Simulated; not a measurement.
# F2 molecule: relaxation for a chemical potential

Aim: the relaxed structure and energy per atom of F2 molecule, a reference for formation energies.

Program: the unnamed code. Level of theory: plane-wave PAW DFT, wPBEh; relaxation of a reference phase for chemical potentials; PAW set soft_1. Results are calculated unless marked as measured.

## 1. Set-up

The cell holds 2 atoms: 2 F. Cell: a = 12.000 Å, b = 12.500 Å, c = 13.000 Å, α = 90.0°, β = 90.0°, γ = 90.0°. Vacuum lies along a, b and c.

## 2. Reference phase

The atoms that the input leaves free are moved downhill until their forces fall under the threshold; the cell stays fixed.

F.wpbeh/input.yaml reads:

```yaml
crystal:
  lattice:
    - [12.0, 0.0, 0.0]
    - [0.0, 12.5, 0.0]
    - [0.0, 0.0, 13.0]
  atoms:
    - { symbol: F, position: [0.45, 0.47, 0.4462468728] }
    - { symbol: F, position: [0.45, 0.47, 0.5537531272] }
basis:
  ecutwfc: 420
  xc_grid: 2
hamiltonian:
  xc: wpbeh
  pseudopotentials: { kind: paw, paw: { folder: soft_1 } }
kpoints:
  mp_grid: { grid: [1, 1, 1] }
scf:
  occupations: { method: fixed }
  max_iter: 150
output:
  forces: true
relax:
  f_tol: 0.01
  max_steps: 60
checkpoint:
  write: "../F.wpbeh.run"
  compress: false
  write_wavefunctions: false
  write_every: 100000
```

Command:

```sh
$ dft run input.yaml --threads 4 --pin off --max-ram 13189MiB --backend cpu --events-out ev --progress --plain --runs-dir out
```

Numbers of over 12 decimals in the logs are rounded to 6 here.

Output:

```text
[... repeated set-up lines and file paths are left out, and long positions are rounded to six places ...]
Engine: dft, aarch64-unknown-linux-gnu
Pseudopotentials: kind: paw
Pseudopotential: F, paw, valence charge 7, recommended cutoff 420 eV (normal), soft_1/F.paw
Functional definition: wPBEh
  parameter a = 0.25
  parameter omega = 0.11/bohr
  exchange = wpbe_x - a*pbe_x_sr(omega) + a*exact_x_sr(omega)
  correlation = pbe_c
davidson cushion auto → on  (no smearing: the cushion is to keep the highest requested band from converging to the state above it; pin scf.eigensolver.cushion to override)
Crystal: 2 atoms, lattice volume = 1950.000 Å³
Basis set: ecut = 420 eV, 38063 PW (Γ), exchange–correlation on 162×180×180 points (8 copies of the dense FFT grid, shifted against one another)
Bands: 11, of which v1, the nominal top of the filled ones, is band 7 counted from 1 (6 counted from 0)
Symmetry: 8 space group operations
Space group: Pmmm (ITA 47), of the structure as read, at distance tolerance 1.2e-4 Å
k-points: 1
Non-local potential: F, projectors of the file, l = 0: 2, l = 1: 2, l = 2: 1
PAW form: soft (Blöchl's): semilocal exchange-correlation on the pseudo side does not see the compensation charge
PAW frozen core: F, regenerated for the run's functional, and the local potential with it (the file was generated under x = pbe(κ = 0.804, μ = 0.219515), c = pbe(β = 0.066725))
PAW one-centre angular grid: F, 110 points (default); XC on 64 Gauss nodes
Initial density: superposition of atomic densities (neutral atoms: chi_scale 0, normalization atom)
Initial wavefunctions: pseudopotential atomic-orbital guess
Functional: x = wpbeh, c = pbe(β = 0.066725), warm-up for x = wpbeh + 0.25 (exact − pbe) at short range (hse, ω = 0.207870 Å⁻¹), c = pbe(β = 0.066725); HSE06 as its authors and Libxc compose it (pw.x's `hse`: `xc: hse06`)
iter 1 solved again at ethr=1.32e-2 eV; its pass at ethr=1.00e-1 eV (dr2=1.85e0 eV) is discarded
SCF iter   1: F=—  HF=-1612.785744 eV  |F-HF|=—  |Δ(HF+E_count)|=         —  Δρ=2.12e-2  dr2=1.79e0  ethr=1.32e-2  ⟨swp⟩=12.0  Hψ=82  notcnv=0
preconditioner: auto → none  [insulator: Δε(μ)=4.940 eV  Ē_g=11.109 eV  n_scr=56 (ndim 8)  ℏωp=2.7 eV  f_vac=0.960]
SCF iter   2: F=—  HF=-1612.082342 eV  |F-HF|=—  |Δ(HF+E_count)|=   7.03e-1  Δρ=9.50e-3  dr2=3.01e-1  ethr=1.28e-2  ⟨swp⟩=3.0  Hψ=27  notcnv=0
iter 3 solved again at ethr=2.69e-5 eV; its pass at ethr=2.15e-3 eV (dr2=3.76e-3 eV) is discarded
SCF iter   3: F=—  HF=-1611.958325 eV  |F-HF|=—  |Δ(HF+E_count)|=   1.24e-1  Δρ=9.72e-4  dr2=2.77e-3  ethr=2.69e-5  ⟨swp⟩=5.0  Hψ=70  notcnv=0  defer=2
eigensolver tolerance schedule: the retry pair's looser diagonalisation over-reported the residual by 0.36 of it (diagonalisation noise at 0.36 of the residual, at the tolerance the schedule requests for it); [...]
SCF iter   4: F=—  HF=-1611.957870 eV  |F-HF|=—  |Δ(HF+E_count)|=   4.55e-4  Δρ=1.17e-4  dr2=6.75e-5  ethr=1.98e-5  ⟨swp⟩=5.0  Hψ=33  notcnv=0  defer=1
SCF iter   5: F=—  HF=-1611.957984 eV  |F-HF|=—  |Δ(HF+E_count)|=   1.15e-4  Δρ=5.91e-5  dr2=2.37e-5  ethr=4.82e-7  ⟨swp⟩=5.0  Hψ=44  notcnv=0  defer=2
SCF iter   6: F=—  HF=-1611.957978 eV  |F-HF|=—  |Δ(HF+E_count)|=   6.82e-6  Δρ=5.87e-6  dr2=2.73e-7  ethr=1.69e-7  ⟨swp⟩=5.0  Hψ=38  notcnv=0  defer=1
SCF iter   7: F=-1611.957978 eV  HF=-1611.957978 eV  |F-HF|=5.52e-9  |Δ(HF+E_count)|=   7.13e-8  Δρ=9.10e-7  dr2=8.02e-9  ethr=1.95e-9  ⟨swp⟩=4.0  Hψ=38  notcnv=0  defer=3
SCF 1 converged in 7 iterations: F = -1611.957978 eV  dr2 = 8.02e-9
  greatest PAW one-centre occupation: 0.938 electrons in one spin orbital (limit 2), on the F atom at site 1 (counted from 0), in its partial waves of l = 0
Initial density: handed on by an earlier stage of this run
Initial wavefunctions: those handed on with the density
Functional: x = wpbeh + 0.25 (exact − pbe) at short range (hse, ω = 0.207870 Å⁻¹), c = pbe(β = 0.066725); HSE06 as its authors and Libxc compose it (pw.x's `hse`: `xc: hse06`)
Exchange kernel: α = 0.2500, screened, ω = 0.2079 Å⁻¹, Wigner–Seitz truncation, v(0) = 990.6604 eV·Å³, q-mesh 1×1×1, nearest image of the exchange supercell L = 12.00 Å, pair-density grid 81×81×90, without the augmentation charges, whose exchange is taken in [...]
Frozen-core exchange: fock
iter 1 solved again at ethr=3.76e-5 eV; its pass at ethr=1.00e-1 eV (dr2=5.26e-3 eV) is discarded
SCF iter   1: F=—  HF=-1611.247915 eV  |F-HF|=—  |Δ(HF+E_count)|=         —  Δρ=9.94e-4  dr2=6.79e-3  ethr=3.76e-5  ⟨swp⟩=7.0  Hψ=77  notcnv=0
SCF iter   2: F=—  HF=-1611.245344 eV  |F-HF|=—  |Δ(HF+E_count)|=   2.57e-3  Δρ=4.88e-4  dr2=1.41e-3  ethr=3.76e-5  ⟨swp⟩=3.0  Hψ=28  notcnv=0  defer=2
SCF iter   3: F=—  HF=-1611.248793 eV  |F-HF|=—  |Δ(HF+E_count)|=   3.45e-3  Δρ=1.63e-4  dr2=2.24e-4  ethr=8.40e-6  ⟨swp⟩=4.0  Hψ=36  notcnv=0  defer=2
SCF iter   4: F=—  HF=-1611.248701 eV  |F-HF|=—  |Δ(HF+E_count)|=   9.24e-5  Δρ=2.31e-5  dr2=9.29e-6  ethr=1.56e-6  ⟨swp⟩=8.0  Hψ=42  notcnv=0
SCF iter   5: F=-1611.248716 eV  HF=-1611.248718 eV  |F-HF|=2.46e-6  |Δ(HF+E_count)|=   1.75e-5  Δρ=1.30e-5  dr2=6.14e-7  ethr=5.70e-8  ⟨swp⟩=5.0  Hψ=44  notcnv=0  defer=2
SCF 2 stopped early in 5 iterations: F = -1611.248716 eV  dr2 = 6.14e-7
  Residual-converged pass: ⟨swp⟩=3.0  Hψ=27  notcnv=0  max |occ|·‖R‖ = 3.4e-6 eV (tolerance 6.7e-6 eV)  dr2=6.09e-7  dr2_onsite=1.71e-7  max |Δocc| = 0.0e0
hybrid outer 1: dexx = +4.287e-3 eV, tail = 1.33e-5 eV
SCF iter   1: F=—  HF=-1611.248735 eV  |F-HF|=—  |Δ(HF+E_count)|=         —  Δρ=7.22e-6  dr2=2.55e-7  ethr=4.73e-7  ⟨swp⟩=3.0  Hψ=29  notcnv=0
SCF iter   2: F=—  HF=-1611.248735 eV  |F-HF|=—  |Δ(HF+E_count)|=   2.13e-7  Δρ=3.75e-6  dr2=1.60e-7  ethr=1.52e-9  ⟨swp⟩=7.0  Hψ=45  notcnv=0
SCF iter   3: F=—  HF=-1611.248735 eV  |F-HF|=—  |Δ(HF+E_count)|=   4.77e-8  Δρ=1.22e-6  dr2=1.95e-8  ethr=8.42e-10  ⟨swp⟩=3.0  Hψ=32  notcnv=0
SCF iter   4: F=-1611.248735 eV  HF=-1611.248735 eV  |F-HF|=1.37e-9  |Δ(HF+E_count)|=   1.14e-7  Δρ=6.03e-7  dr2=2.09e-9  ethr=7.74e-11  ⟨swp⟩=6.0  Hψ=47  notcnv=0  defer=1
SCF 3 converged in 4 iterations: F = -1611.248735 eV  dr2 = 2.09e-9
  Residual-converged pass: ⟨swp⟩=3.0  Hψ=24  notcnv=0  max |occ|·‖R‖ = 7.4e-7 eV (tolerance 8.9e-7 eV)  dr2=2.09e-9  dr2_onsite=2.47e-10  max |Δocc| = 0.0e0
hybrid outer 2: dexx = +1.400e-7 eV, tail = 8.76e-9 eV, Δε = 1.46e-3 eV (about 4.23e-5 eV left of the loop's levels), ΔF = 9.04e-3 eV/Å (tail 9.06e-4)
relax step   1: F+E_penalty+E_count = -1611.24873503 eV  Δ(F+E_penalty+E_count) = +0.000e0 eV  max|allowed force component| = 7.160e-1 eV/Å  Δτ_max = 0.0000 Å  (16 SCF iters, accepted)
[... the SCF cycles and remarks between the steps are left out from here to the last step ...]
relax step   2: F+E_penalty+E_count = -1611.25443723 eV  Δ(F+E_penalty+E_count) = -5.702e-3 eV  max|allowed force component| = 2.666e-1 eV/Å  Δτ_max = 0.0057 Å  (7 SCF iters, dr2 threshold 3.20e-5 eV, accepted)
relax step   3: F+E_penalty+E_count = -1611.25534416 eV  Δ(F+E_penalty+E_count) = -9.069e-4 eV  max|allowed force component| = 2.491e-3 eV/Å  Δτ_max = 0.0034 Å  (9 SCF iters, dr2 threshold 4.44e-6 eV, accepted)
iter 1 solved again at ethr=3.29e-11 eV; its pass at ethr=1.00e-1 eV (dr2=4.61e-9 eV) is discarded
SCF iter   1: F=—  HF=-1611.255344 eV  |F-HF|=—  |Δ(HF+E_count)|=         —  Δρ=1.62e-6  dr2=5.11e-9  ethr=3.29e-11  ⟨swp⟩=14.0  Hψ=69  notcnv=0
SCF iter   2: F=-1611.255344 eV  HF=-1611.255344 eV  |F-HF|=3.93e-8  |Δ(HF+E_count)|=   5.93e-8  Δρ=7.78e-7  dr2=1.52e-9  ethr=3.29e-11  ⟨swp⟩=4.0  Hψ=33  notcnv=0  defer=3
SCF 9 converged in 2 iterations: F = -1611.255344 eV  dr2 = 1.52e-9
  Residual-converged pass: ⟨swp⟩=2.0  Hψ=22  notcnv=0  max |occ|·‖R‖ = 3.9e-6 eV (tolerance 6.7e-6 eV)  dr2=1.51e-9  dr2_onsite=2.32e-10  max |Δocc| = 0.0e0
hybrid outer 1: dexx = +4.007e-11 eV, tail = 2.58e-9 eV
SCF iter   1: F=—  HF=-1611.255344 eV  |F-HF|=—  |Δ(HF+E_count)|=         —  Δρ=7.67e-7  dr2=1.06e-9  ethr=9.22e-11  ⟨swp⟩=10.0  Hψ=45  notcnv=0
SCF iter   2: F=-1611.255344 eV  HF=-1611.255344 eV  |F-HF|=1.61e-8  |Δ(HF+E_count)|=   2.33e-8  Δρ=3.74e-7  dr2=2.40e-10  ethr=7.55e-12  ⟨swp⟩=4.0  Hψ=33  notcnv=0  defer=3
SCF 10 converged in 2 iterations: F = -1611.255344 eV  dr2 = 2.40e-10
  Residual-converged pass: ⟨swp⟩=3.0  Hψ=25  notcnv=0  max |occ|·‖R‖ = 3.3e-7 eV (tolerance 3.4e-7 eV)  dr2=2.39e-10  dr2_onsite=6.85e-11  max |Δocc| = 0.0e0
hybrid outer 2: dexx = +3.439e-12 eV, tail = 6.19e-10 eV, Δε = 1.52e-5 eV (about 1.91e-5 eV left of the loop's levels), ΔF = 3.78e-5 eV/Å (tail 1.03e-4)
relax step   4: F+E_penalty+E_count = -1611.25534418 eV  Δ(F+E_penalty+E_count) = -1.043e-8 eV  max|allowed force component| = 2.783e-3 eV/Å  Δτ_max = 0.0000 Å  (4 SCF iters, accepted)
hybrid SCF converged: 2 outer / 4 inner (+0 warm-up), last move |dexx| = 3.44e-12 eV, tail = 6.19e-10 eV
Stability not checked: this state was not tested for a lower state beside it, because the functional holds exact exchange (a hybrid, or Hartree-Fock), whose exchange loop this test does not read (fock_operator; see scf.lower_state_search)
Free energy (F): -1611.255344 eV
Harris-Foulkes:  -1611.255344 eV  (|F-HF|=1.61e-8)
Internal energy: -1611.255344 eV  (E = F + TS)
E sigma→0 (E₀):  -1611.255344 eV
Fermi energy:    -11.154718 eV
--- Per-component energies (eV) ---
  E_band       = -274.192830
  E_kinetic    = 389.514500
  E_local      = -3147.932207  (includes V_loc(G=0)·N_el)
  E_nonlocal   = 171.653870
  E_hartree    = 1341.102853
  E_xc         = -120.633945
  E_vxc        = -153.299780  (∫ρ·V_xc dr)
  E_exx        = -51.593307  (= α·E_x^exact, valence–valence)
  E_paw        = -386.090834  (= ΣΔE_a)
  E_vpaw       = -113.149885  (= ΣTr[D̂ρ^β])
  E_aug_tail   = 0.001511  (compensation charges beyond the density's cutoff)
  E_ewald      = 192.769616
  E_core_change = -0.047400  (= ΣΔE_core)
  E_smearing   = -0.000000  (= −TS)
  E_closure    = 0.000001  (closes the sum)
  Σ components = -1611.255344   (vs F -1611.255344, Δ=-2.27e-13)
--- Forces (eV/Å), atoms counted from 1 ---
  atom   1  F      0.00000000    -0.00000000    -0.00278284
  atom   2  F      0.00000000    -0.00000000     0.00278284
  max |Σ_I F_I| component: 3.31e-24 eV/Å
--- Band table (eV) ---
  k-point 0: bands = ["-37.6877", "-30.4535", "-16.6051", "-15.0203", "-15.0203", "-11.1547", "-11.1547", "-3.7640", "-0.1226"]
  guard bands above this table: 2 of the run's 11 bands. The solve was not asked for them (output.publish_guard_bands: true or output.eigenvalues: true publishes all)
--- Relaxed structure (4 steps of the walk, 4 accepted, 0 SCFs on fresh bases) ---
  F+E_penalty+E_count = -1611.25534418 eV   max|allowed force component| = 2.783e-3 eV/Å
  atoms:
    - { symbol: F, position: [0.45, 0.470000, 0.446947] }
    - { symbol: F, position: [0.45, 0.470000, 0.553053] }
```

Run time: 15 s. Hardware: 4 threads of Arm Neoverse V2, shared host; peak memory 1.4 GiB.

The steps of the relaxation:

| step | energy less that of the first step (eV) | largest force component (eV/Å) |
| --- | --- | --- |
| 1 | 0.0000 | 0.7160 |
| 2 | -0.0057 | 0.2666 |
| 3 | -0.0066 | 0.0025 |
| 4 | -0.0066 | 0.0028 |

The run keeps the 8 symmetry operations that it works with, so distortions that break them were not tested.

The relaxed structure:

```xyz
2
Lattice="12.0000 0.0000 0.0000 0.0000 12.5000 0.0000 0.0000 0.0000 13.0000" Properties=species:S:1:pos:R:3
F     5.4000    5.8750    5.8103
F     5.4000    5.8750    7.1897
```

This step gave:

```yaml
energy_per_atom_on_the_program_s_zero: -805.6277 eV
```

The relaxation ends 3.3 meV an atom lower, with a largest force component of 0.0028 eV/Å.

## 3. Outcome

```yaml
bond_length: 1.379 Å
```

In words: From the first step to the last the energy fell by 0.007 eV, and the largest move was 0.009 Å (F1 and 1 other atom alike). The energy per atom is on the program's own zero and has a meaning only in differences between runs alike.

[Logs are printed without paths, hosts, clocks, repeated set-up lines and the standing remarks that a program may print on its own settings, such as how far it seeks lower states.]

[Elemental Th, Pa, Ac and Ra were run at their measured lattice, without relaxation.]

[Hosts, paths, dates, database ids (printed as entryN), source tags and the programs' standing remarks are cut or masked in the printed files.]
